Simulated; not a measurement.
# CeIn5Ir (P4/mmm): electron–phonon coupling and resistivity, part 2 of 3

Question: is the lattice of CeIn5Ir (P4/mmm) stable, and if so, what are its coupling constant and resistivity?

DFT PBEsol, scalar-relativistic, plane waves, PAW, the trivalent lanthanide norm-conserving with 4f in the core; PAW set nc+soft_1.

So far. Step 2 (Relaxing cell and atoms): The largest force is now 0.0036 eV/Å and the largest stress component 0.0095 GPa. Step 3 (Relaxing tightly for phonons): The largest force is now 1.2e-4 eV/Å and the largest stress component 3.5e-4 GPa, small enough for phonons. The relaxed cell has a = 4.656, c = 7.549 Å (conventional setting).

## 4. Electron–phonon run: q 2×2×1, k 4×4×2, scattering 8×8×8

The cheapest meshes give a first estimate and the cost of a run.

Contents of input.yaml:

```yaml
crystal:
  lattice:
    - [4.6557828043, 0.0, 0.0]
    - [0.0, 4.6557828043, 0.0]
    - [0.0, 0.0, 7.5494773801]
  atoms:
    - { symbol: Ce, position: [0.0, 0.0, 0.0] }
    - { symbol: In, position: [0.5, 0.0, 0.6947459557] }
    - { symbol: In, position: [0.0, 0.5, 0.6947459557] }
    - { symbol: In, position: [0.5, 0.5, 0.0] }
    - { symbol: In, position: [0.0, 0.5, 0.3052540443] }
    - { symbol: In, position: [0.5, 0.0, 0.3052540443] }
    - { symbol: Ir, position: [0.0, 0.0, 0.5] }
kpoints:
  mp_grid: { grid: [4, 4, 2] }
hamiltonian:
  xc: pbesol
  pseudopotentials:
    kind: paw
    paw:
      Ce: "pseudopotentials/pbe/nc/lanthanide_3plus/Ce.nc.paw"
      folder: soft_1
    xc_functional: pbe
scf:
  occupations: { method: methfessel_paxton, width: 0.2 }
output:
  eigenvalues: true
phonons:
  method: dfpt
  qmesh: [2, 2, 1]
  temperatures: { t_max: 1000, t_step: 50 }
  qpath:
    path:
      - [[0.0, 0.0, 0.0], [0.0, 0.5, 0.0], [0.5, 0.5, 0.0], [0.0, 0.0, 0.0], [0.0, 0.0, 0.5], [0.0, 0.5, 0.5], [0.5, 0.5, 0.5], [0.0, 0.0, 0.5]]
      - [[0.0, 0.5, 0.0], [0.0, 0.5, 0.5]]
      - [[0.5, 0.5, 0.0], [0.5, 0.5, 0.5]]
    npoints: 10
  electrical_resistivity:
    mesh: [8, 8, 8]
    temperatures: [20.0, 50.0, 80.0, 100.0, 150.0, 200.0, 273.0, 300.0, 400.0, 500.0, 600.0, 800.0]
  superconductivity: { mesh: [8, 8, 8], eliashberg_equations: false }
  electron_occupations: "off"
```

Run with:

```console
dft run input.yaml --threads 8 --pin off --max-ram 20480MiB --backend cpu --events-out ev --progress --plain --runs-dir out
```

Numbers of over 12 decimals in the logs are rounded to 6 here.

The program printed:

```text
[...]
Crystal: 7 atoms, lattice volume = 163.645 Å³
Basis set: ecut = 653.07327 eV, 6187 PW (Γ), exchange–correlation on 80×80×128 points (8 copies of the dense FFT grid, shifted against one another)
Bands: 56, of which v1, the nominal top of the filled ones, is band 47 counted from 1 (46 counted from 0)
Symmetry: 16 space group operations
k-points: 12 of 32
[...]
SCF iter   1: F=—  HF=-40408.129154 eV  |F-HF|=—  |Δ(HF+E_count)|=         —  Δρ=8.72e-2  dr2=6.44e1  ethr=3.10e-3  ⟨swp⟩=6.7  Hψ=2462  notcnv=0
[...]
SCF iter  15: F=-40401.396631 eV  HF=-40401.396631 eV  |F-HF|=7.28e-12  |Δ(HF+E_count)|=    0.00e0  S|Δr|=    0.00e0  Δρ=2.15e-8  dr2=9.99e-13  ethr=1.00e-12  ⟨swp⟩=12.9  Hψ=3522  notcnv=0
SCF 1 converged in 15 iterations: F = -40401.396631 eV  dr2 = 9.99e-13
[...]
phonons: the bands overlap, so this run is a metal and interpolates without the dipole-dipole term. If the crystal is really an insulator or semiconductor, its LO-TO splitting is missing
NSCF: frozen V_eff on 12 k-points
[...]
DFPT response loops at q = (0, 0, 0) (fractional): preconditioner auto → Kerker (q_TF=auto, 2.483 Å⁻¹) (partly filled bands, converged f_vac=0.009); β = 1.00, the filter's whole step (`scf.mixing.beta` (0.50) is not read by the response loops under this deck's `scf.mixing.preconditioner`; to damp them name `kerker` or `kerker_dos`, under which they read `scf.mixing.beta`, and type it under 1.00, their step now; both keys bind the ground state too); Anderson in place of MSR1; while a model of the screening serves, it and β = 1 on shorter waves in the place of filter and β
[...]
SCF iter   1: F=—  HF=-40408.129154 eV  |F-HF|=—  |Δ(HF+E_count)|=         —  Δρ=8.72e-2  dr2=6.44e1  ethr=3.10e-3  ⟨swp⟩=6.7  Hψ=2462  notcnv=0
[...]
SCF iter  15: F=-40401.396631 eV  HF=-40401.396631 eV  |F-HF|=7.28e-12  |Δ(HF+E_count)|=    0.00e0  S|Δr|=    0.00e0  Δρ=2.15e-8  dr2=9.68e-13  ethr=1.00e-12  ⟨swp⟩=2.2  Hψ=1240  notcnv=0
SCF 2 converged in 15 iterations: F = -40401.396631 eV  dr2 = 9.68e-13
[...]
SCF converged after 15 iterations
Stability not checked: this state was not tested for a lower state beside it, because cold or Methfessel-Paxton smearing, or corrected tetrahedra, fill the levels in a way that the test cannot read (fill_not_monotonic; see scf.lower_state_search)
Free energy (F): -40401.396631 eV
[...]
Internal energy: -40401.403145 eV  (E = F + TS)
E sigma→0 (E₀):  -40401.398260 eV
Entropy (-TS):   0.006513 eV (0.930 meV/atom)
Fermi energy:    13.172856 eV
[...]
--- Band table (eV; the first three rows and the last of 12) ---
  k-point 0: bands = [... 43 lower, 11.3199, 12.0929, 13.6455, 13.6455, 14.3123, 14.3386, 14.9319, 15.1103, ... 5 higher]
  k-point 1: bands = [... 43 lower, 11.0371, 11.5751, 13.2606, 13.4439, 13.4439, 14.9289, 15.4930, 15.6108, ... 5 higher]
  k-point 2: bands = [... 43 lower, 11.6329, 11.8509, 13.1938, 13.4260, 13.8112, 13.9756, 14.6903, 15.5481, ... 5 higher]
  k-point 11: bands = [... 43 lower, 11.2952, 11.2952, 11.8145, 11.8545, 11.8545, 13.5173, 15.7135, 15.7527, ... 5 higher]
--- Phonons (Γ-DFPT): 9 representative perturbations + reference (Σ response iterations 60) ---
  ASR residual: 9.719e-6 → 0.000e0 eV/Å²; symmetrization residual: 2.200e-7 eV/Å²
  ASR residual per site (eV/Å²): 9.72e-6 4.63e-6 4.63e-6 8.16e-6 4.63e-6 4.63e-6 4.30e-6
  Γ frequencies (cm⁻¹): 0.00 0.00 0.00 68.10 68.10 76.49 76.49 84.09 91.90 91.90 95.56 113.32 142.70 142.70 148.16 148.16 148.39 152.52 163.59 178.91 178.91
--- Phonons (arbitrary-q DFPT): 3 irreducible q on the 2×2×1 mesh ---
  q = [0.0000, 0.0000, 0.0000] (star 1, of the zone-centre solve; hermiticity 4.72e-8, symmetrization 6.39e-12): -0.00 0.00 0.00 68.10 68.10 76.49 76.49 84.09 91.90 91.90 95.56 113.32 142.70 142.70 148.16 148.16 148.39 152.52 163.59 178.91 178.91
  q = [0.0000, -0.5000, 0.0000] (star 2, 15 solved perturbations in 198 linear systems a pass and spin channel, the states on 18 of 32 k-point pairs; hermiticity 2.72e-8, symmetrization 1.57e-13): 47.88 53.27 55.65 68.15 73.25 73.75 75.99 86.28 101.41 104.29 105.12 106.48 117.18 123.53 134.68 138.68 149.72 158.70 164.85 170.72 173.19
[...]
sum rule: each row above includes the acoustic sum rule's correction from the zone centre's row sums; it moved no ω² by more than (0.14 cm⁻¹)²
  mesh force constants: q→R imaginary residual 8.73e-18; ASR residual 9.719e-6 → 0.000e0 eV/Å²; symmetrization residual 7.105e-15 eV/Å²
  interpolated dispersion: 93 rows × 21 modes
  density of states and harmonic sums: on the 14×14×8 q-mesh, interpolated from the force constants of a 2×2×1 supercell (no non-analytic term)
  largest difference from the sums on the solved wave vectors: F 1.86e-1 eV, S 2.50e-4 and C_V 6.45e-5 eV/K
  zero-point energy: 0.141771 eV/cell   skipped modes (ω ≤ 0): 3   left out of the sums: 9.11e-5 of the cell's modes: C_V's classical limit lies that fraction below 3 k_B per atom; for a crystal, a wire or a layer, F and S can be off by more, and a phonons.interpolated_qmesh denser along its periods is the remedy for the sampling
--- Electrical resistivity: potentials and phonons of a 2×2×1 supercell ---
  scattering by harmonic phonons alone, with no dipole-dipole term; scattering by other electrons, impurities, surfaces and spin disorder is left out, and so is spin–orbit coupling
  the resistivity is that of a variational response, whose dependence on the energy is improved iteratively
  at the Fermi level of each mesh (of a tensor a third of its trace):
           mesh   spin    states/(eV spin)  plasma energy (eV)         λ      λ_tr    ħω_log (meV)
          8×8×8                     1.0519              4.5330    0.2873    0.2922          10.346
          4×4×4                     1.6243              4.1981    0.4526    0.4823          10.249
  resistivity on the deck's mesh, µΩ·cm:
     T (K)       trace/3  mesh converged            xx            yy            zz    lowest order   relaxation time
     20.00     1.2696e-1              no     1.1663e-1     1.1663e-1     1.4762e-1       1.8195e-1         1.3033e-1
     50.00      1.5247e0              no      1.4363e0      1.4363e0      1.7014e0        1.6974e0          1.5014e0
     80.00      3.5088e0              no      3.3014e0      3.3014e0      3.9236e0        3.6637e0          3.4429e0
    100.00      4.8419e0              no      4.5513e0      4.5513e0      5.4231e0        4.9811e0          4.7520e0
    150.00      8.0771e0              no      7.5819e0      7.5819e0      9.0674e0        8.2123e0          7.9334e0
    200.00      1.1232e1              no      1.0533e1      1.0533e1      1.2630e1        1.1390e1          1.1037e1
    273.00      1.5775e1              no      1.4773e1      1.4773e1      1.7780e1        1.5980e1          1.5506e1
    300.00      1.7441e1              no      1.6323e1      1.6323e1      1.9676e1        1.7664e1          1.7143e1
    400.00      2.3544e1              no      2.1986e1      2.1986e1      2.6658e1        2.3842e1          2.3144e1
    500.00      2.9569e1              no      2.7545e1      2.7545e1      3.3616e1        2.9953e1          2.9067e1
    600.00      3.5547e1              no      3.3025e1      3.3025e1      4.0591e1        3.6037e1          3.4942e1
    800.00      4.7517e1              no      4.3901e1      4.3901e1      5.4750e1        4.8293e1          4.6707e1
  mean free path at 20 K (of a tensor a third of its trace): 1955 nm by what each carries, 1564 by the Fermi surface alone
  Hall coefficient in a weak field at 20 K (a third of the trace): 4.967e-11 m³/C (how far it moves between the two finest meshes is not known); by each state's relaxation time: 5.383e-11 m³/C; by a constant relaxation time: -3.895e-11 m³/C
[...]
the resistivity times a path that all electrons share, by the Fermi surface of the deck's mesh alone (a third of the trace): 1.972e-15 Ω·m²
  not converged in the mesh (λ; λ_tr; the resistivity at 20 K by 109.77 %; the resistivity at 50 K by 96.60 %; the resistivity at 80 K by 92.06 %; the resistivity at 100 K by 90.29 %; the resistivity at 150 K by 86.55 %; the resistivity at 200 K by 83.14 %; the resistivity at 273 K by 78.95 %; the resistivity at 300 K by 77.65 %; the resistivity at 400 K by 73.72 %; the resistivity at 500 K by 70.53 %; the resistivit [...]
  vibrations of 4 cells: unjudged by the run; compare a larger repeat
  the changes of the potential over all sites missed a rigid shift's by 0.00 % (the site terms' by 0.02 %)
  between the force constants' wavevectors the phonons are obtained by Fourier interpolation alone: phonons.electron_occupations is off
--- Superconductivity: potentials and phonons of a 2×2×1 supercell ---
  pairing by harmonic phonons, in the closed forms alone; spin fluctuations are left out, and so is spin–orbit coupling
           mesh         λ    ħω_log (meV)  μ* declared at (meV)
          8×8×8    0.2873          10.346               12.515
          4×4×4    0.4526          10.249               12.503
  λ by the species' shares of the modes' patterns: Ce 0.0421, In 0.2008, Ir 0.0444
  transition temperature on the deck's mesh (K), isotropic and anisotropic, restricted to the Fermi surface (FSR) and over the full bandwidth (FBW), and the last with the density of states resolved in a narrower window:
        μ*   McMillan   Allen–Dynes      iso. FSR      iso. FBW    aniso. FSR    aniso. FBW  narrow window
      0.08      0.097         0.098             -             -             -             -              -
      0.10      0.037         0.038             -             -             -             -              -
      0.12      0.010         0.010             -             -             -             -              -
      0.13      0.005         0.005             -             -             -             -              -
      0.14      0.002         0.002             -             -             -             -              -
      0.16      0.000         0.000             -             -             -             -              -
      0.20      0.000         0.000             -             -             -             -              -
  not judged without the Eliashberg equations: between neighbouring meshes, the two finest first, λ moves by 57.51 %
  vibrations of 4 cells: unjudged by the run; compare a larger repeat
[...]
```

Run time: 5.3 min. Hardware: 8 threads of Arm Neoverse V1, shared host; peak memory 5.4 GiB.

This step gave:

| Item | Value |
| --- | --- |
| zero point energy | 0.1418 eV/cell |
| share of imaginary modes in the plain interpolation between solved wavevectors | 0 |
| highest frequency, solved or plainly interpolated | 186.9 cm⁻¹ |
| Debye temperature (second moment) | 217 K |
| resistivity at 300 K | 17.44 μΩ cm, mean of the axes |
| coupling constant λ | 0.2873 |
| density of states at the Fermi level | 1.052 states/eV a spin and cell |
| log mean phonon energy ħω_log | 10.35 meV |
| transport coupling constant λ_tr | 0.2954, 0.2954, 0.2859 (xx, yy, zz) |
| Drude plasma energy | 4.69, 4.69, 4.202 eV (xx, yy, zz) |
| resistivity times mean free path | 18.98, 18.98, 21.2 × 10⁻¹⁶ Ω m² (xx, yy, zz) |
| second-moment phonon energy ħω₂ | 12.52 meV |

The Eliashberg function α²F has structure finer than the step of the table below, so its rows give means over 0.5 meV, whole bins alone (the curve runs from 0.091 to 23.1 meV). Peaks (meV: height): α²F 6.97: 0.146, 9.69: 0.149, 11.86: 0.186, 13.85: 0.168, 16.39: 0.163, 19.83: 0.161, 21.09: 0.157; α²F tr 6.97: 0.152, 9.69: 0.156, 11.86: 0.167, 13.85: 0.193, 14.58: 0.149, 16.39: 0.171, 21.09: 0.153.

The Eliashberg function α²F by phonon energy; means over each step:

| phonon energy (meV) | α²F | α²F tr |
| --- | --- | --- |
| 0.5 | 0 | 0 |
| 1.0 | 3.3e-5 | 7.3e-6 |
| 1.5 | 1.9e-4 | 1.2e-4 |
| 2.0 | 6.8e-4 | 4.7e-4 |
| 2.5 | 0.00163 | 0.00121 |
| 3.0 | 0.00315 | 0.00247 |
| 3.5 | 0.0102 | 0.00984 |
| 4.0 | 0.0180 | 0.0181 |
| 4.5 | 0.0235 | 0.0223 |
| 5.0 | 0.0368 | 0.0343 |
| 5.5 | 0.0495 | 0.0475 |
| 6.0 | 0.0667 | 0.0663 |
| 6.5 | 0.106 | 0.111 |
| 7.0 | 0.130 | 0.137 |
| 7.5 | 0.0929 | 0.0930 |
| 8.0 | 0.0588 | 0.0537 |
| 8.5 | 0.0354 | 0.0310 |
| 9.0 | 0.0569 | 0.0611 |
| 9.5 | 0.110 | 0.116 |
| 10.0 | 0.121 | 0.126 |
| 10.5 | 0.106 | 0.114 |
| 11.0 | 0.103 | 0.115 |
| 11.5 | 0.131 | 0.126 |
| 12.0 | 0.165 | 0.156 |
| 12.5 | 0.117 | 0.128 |
| 13.0 | 0.0725 | 0.0833 |
| 13.5 | 0.0860 | 0.0998 |
| 14.0 | 0.106 | 0.123 |
| 14.5 | 0.0927 | 0.113 |
| 15.0 | 0.0884 | 0.0943 |
| 15.5 | 0.103 | 0.105 |
| 16.0 | 0.0985 | 0.102 |
| 16.5 | 0.141 | 0.145 |
| 17.0 | 0.0818 | 0.0800 |
| 17.5 | 0.0610 | 0.0625 |
| 18.0 | 0.0573 | 0.0590 |
| 18.5 | 0.0673 | 0.0664 |
| 19.0 | 0.0766 | 0.0769 |
| 19.5 | 0.100 | 0.0935 |
| 20.0 | 0.119 | 0.105 |
| 20.5 | 0.114 | 0.0974 |
| 21.0 | 0.126 | 0.122 |
| 21.5 | 0.0822 | 0.0814 |
| 22.0 | 0.0521 | 0.0443 |
| 22.5 | 0.0213 | 0.0191 |

By its own test the run is not converged in the mesh. λ = 0.287 and 17.4 μΩ cm at 300 K. The run's own test puts 78 % between its two finest meshes on the component of the resistivity at 300 K that moves most, so it is not converged. By the run's own test λ moves by 58 % between its two finest scattering meshes.

## 5. Coupling and resistivity: q 2×2×1, k 6×6×3, scattering 8×8×8

The next rung changes the k mesh of the density and its response; the phonon self-energy between the q points, now taken in.

Changes to input.yaml since step 4:

```diff
@@ -14,3 +14,3 @@
 kpoints:
-  mp_grid: { grid: [4, 4, 2] }
+  mp_grid: { grid: [6, 6, 3] }
 hamiltonian:
@@ -40,3 +40,2 @@
     temperatures: [20.0, 50.0, 80.0, 100.0, 150.0, 200.0, 273.0, 300.0, 400.0, 500.0, 600.0, 800.0]
-  superconductivity: { mesh: [8, 8, 8], eliashberg_equations: false }
-  electron_occupations: "off"
+  superconductivity: { mesh: [8, 8, 8] }
```

The program printed:

```text
[...]
Crystal: 7 atoms, lattice volume = 163.645 Å³
Basis set: ecut = 653.07327 eV, 6187 PW (Γ), exchange–correlation on 80×80×128 points (8 copies of the dense FFT grid, shifted against one another)
Bands: 56, of which v1, the nominal top of the filled ones, is band 47 counted from 1 (46 counted from 0)
Symmetry: 16 space group operations
k-points: 20 of 108
[...]
not converged in the mesh (λ, the transition temperature): between neighbouring meshes, the two finest first, λ moves by 48.31 % and the anisotropic transition temperature over the full bandwidth at μ* = 0.13 by (not known); converged means that the two finest part by at most 2.00 % and 5.00 %
  vibrations of 4 cells: unjudged by the run; compare a larger repeat
[...]
[key lines of the parts left out:]
SCF converged after 15 iterations
Free energy (F): -40401.423665 eV
Fermi energy:    12.931611 eV
```

It took 16 min on 8 threads; peak memory 6.4 GiB; 2 h of CPU time.

Numbers from this step:

```yaml
zero_point_energy: 0.1442 eV/cell
highest_frequency_solved_or_plainly_interpolated: 188.0 cm⁻¹
debye_temperature_second_moment: 220 K
resistivity_at_300_k: 16.64 μΩ cm, mean of the axes
coupling_constant_lambda: 0.2755
density_of_states_at_the_fermi_level: 1.07 states/eV a spin and cell
log_mean_phonon_energy_omega_log: 10.99 meV
transport_coupling_constant_lambda_tr: 0.2853, 0.2853, 0.2747 (xx, yy, zz)
drude_plasma_energy: 4.702, 4.702, 4.227 eV (xx, yy, zz)
resistivity_times_mean_free_path: 18.9, 18.9, 20.73 × 10⁻¹⁶ Ω m² (xx, yy, zz)
second_moment_phonon_energy_omega: 12.95 meV
```

Eliashberg function α²F against phonon energy; read off at these points:

| phonon energy (meV) | α²F | α²F tr |
| --- | --- | --- |
| 0.09 | 0 | 0 |
| 0.64 | 0 | 0 |
| 1.37 | 1.0e-4 | 1.0e-4 |
| 1.92 | 4.0e-4 | 2.0e-4 |
| 2.65 | 0.0013 | 0.001 |
| 3.20 | 0.0024 | 0.0019 |
| 3.93 | 0.0066 | 0.006 |
| 4.48 | 0.0169 | 0.017 |
| 5.03 | 0.0221 | 0.0213 |
| 5.76 | 0.0508 | 0.051 |
| 6.30 | 0.0634 | 0.0616 |
| 7.04 | 0.0971 | 0.0947 |
| 7.58 | 0.112 | 0.128 |
| 8.13 | 0.157 | 0.170 |
| 8.31 | 0.0524 | 0.0507 |
| 8.86 | 0.0173 | 0.0165 |
| 9.41 | 0.0513 | 0.0568 |
| 10.14 | 0.166 | 0.173 |
| 10.32 | 0.186 | 0.208 |
| 10.69 | 0.138 | 0.151 |
| 11.42 | 0.139 | 0.141 |
| 11.97 | 0.164 | 0.158 |
| 12.52 | 0.182 | 0.195 |
| 12.70 | 0.143 | 0.162 |
| 13.25 | 0.139 | 0.159 |
| 13.43 | 0.189 | 0.218 |
| 13.98 | 0.0358 | 0.0452 |
| 14.53 | 0.0705 | 0.0797 |
| 15.07 | 0.0813 | 0.082 |
| 15.80 | 0.108 | 0.109 |
| 16.35 | 0.146 | 0.158 |
| 16.54 | 0.184 | 0.189 |
| 17.08 | 0.0843 | 0.0763 |
| 17.63 | 0.0565 | 0.0588 |
| 18.36 | 0.0716 | 0.0693 |
| 18.91 | 0.0675 | 0.0689 |
| 19.46 | 0.0913 | 0.0829 |
| 20.19 | 0.0976 | 0.0863 |
| 20.74 | 0.111 | 0.107 |
| 21.47 | 0.131 | 0.119 |
| 22.02 | 0.0445 | 0.0387 |
| 22.75 | 0.0211 | 0.0174 |
| 23.30 | 0.0092 | 0.0087 |

Some states were left unconverged by the eigensolver. By its own test the run is not converged in the mesh. λ = 0.276 and 16.6 μΩ cm at 300 K, against 0.287 and 17.4 in the run with q 2×2×1, k 4×4×2, scattering 8×8×8 (-4.1 % and -4.6 %). The run's own test puts 72 % between its two finest meshes on the component of the resistivity at 300 K that moves most, more than that change; on the next coarser mesh the mean ρ changes by -8.5 % between the two runs, against -4.6 % on the finest. By the run's own test λ moves by 48 % between its two finest scattering meshes.

## 6. Electron–phonon run: scattering mesh 12×12×8

The next rung changes the scattering mesh, which samples the Fermi surface.

Changes to input.yaml since step 5:

```diff
@@ -38,4 +38,4 @@
   electrical_resistivity:
-    mesh: [8, 8, 8]
+    mesh: [12, 12, 8]
     temperatures: [20.0, 50.0, 80.0, 100.0, 150.0, 200.0, 273.0, 300.0, 400.0, 500.0, 600.0, 800.0]
-  superconductivity: { mesh: [8, 8, 8] }
+  superconductivity: { mesh: [12, 12, 8] }
```

The program printed:

```text
[...]
Crystal: 7 atoms, lattice volume = 163.645 Å³
Basis set: ecut = 653.07327 eV, 6187 PW (Γ), exchange–correlation on 80×80×128 points (8 copies of the dense FFT grid, shifted against one another)
Bands: 56, of which v1, the nominal top of the filled ones, is band 47 counted from 1 (46 counted from 0)
Symmetry: 16 space group operations
k-points: 20 of 108
[...]
0.20      0.000         0.000    none_found    none_found    none_found    none_found     none_found
  none_found: no transition down to 0.1 K
[...]
not converged in the mesh (λ): between neighbouring meshes, the two finest first, λ moves by 15.89 % and the anisotropic transition temperature over the full bandwidth at μ* = 0.13 by nothing (neither mesh has one); converged means that the two finest part by at most 2.00 % and 5.00 %
  vibrations of 4 cells: unjudged by the run; compare a larger repeat
[...]
[key lines of the parts left out:]
SCF converged after 15 iterations
Free energy (F): -40401.423665 eV
Fermi energy:    12.931611 eV
```

It took 16 min on 8 threads; peak memory 6.4 GiB; 2 h of CPU time.

Numbers from this step:

| Item | Value |
| --- | --- |
| resistivity at 300 K | 15.37 μΩ cm, mean of the axes |
| coupling constant λ | 0.2609 |
| density of states at the Fermi level | 1.013 states/eV a spin and cell |
| log mean phonon energy ħω_log | 11.01 meV |
| transport coupling constant λ_tr | 0.2691, 0.2691, 0.2617 (xx, yy, zz) |
| Drude plasma energy | 4.913, 4.913, 4.055 eV (xx, yy, zz) |
| resistivity times mean free path | 17.72, 17.72, 22.99 × 10⁻¹⁶ Ω m² (xx, yy, zz) |

Some states were left unconverged by the eigensolver. By its own test the run is not converged in the mesh. λ = 0.261 and 15.4 μΩ cm at 300 K, against 0.276 and 16.6 in the run with q 2×2×1, k 6×6×3, scattering 8×8×8 (-5.3 % and -7.6 %). The run's own test puts 44 % between its two finest meshes on the component of the resistivity at 300 K that moves most, more than that change. By the run's own test λ moves by 16 % between its two finest scattering meshes.

(Continued in part 3 of 3.)

[Logs are printed without paths, hosts, clocks, repeated set-up lines and the standing remarks that a program may print on its own settings, such as how far it seeks lower states.]

[Hosts, paths, dates, database ids (printed as entryN), source tags and the programs' standing remarks are cut or masked in the printed files.]
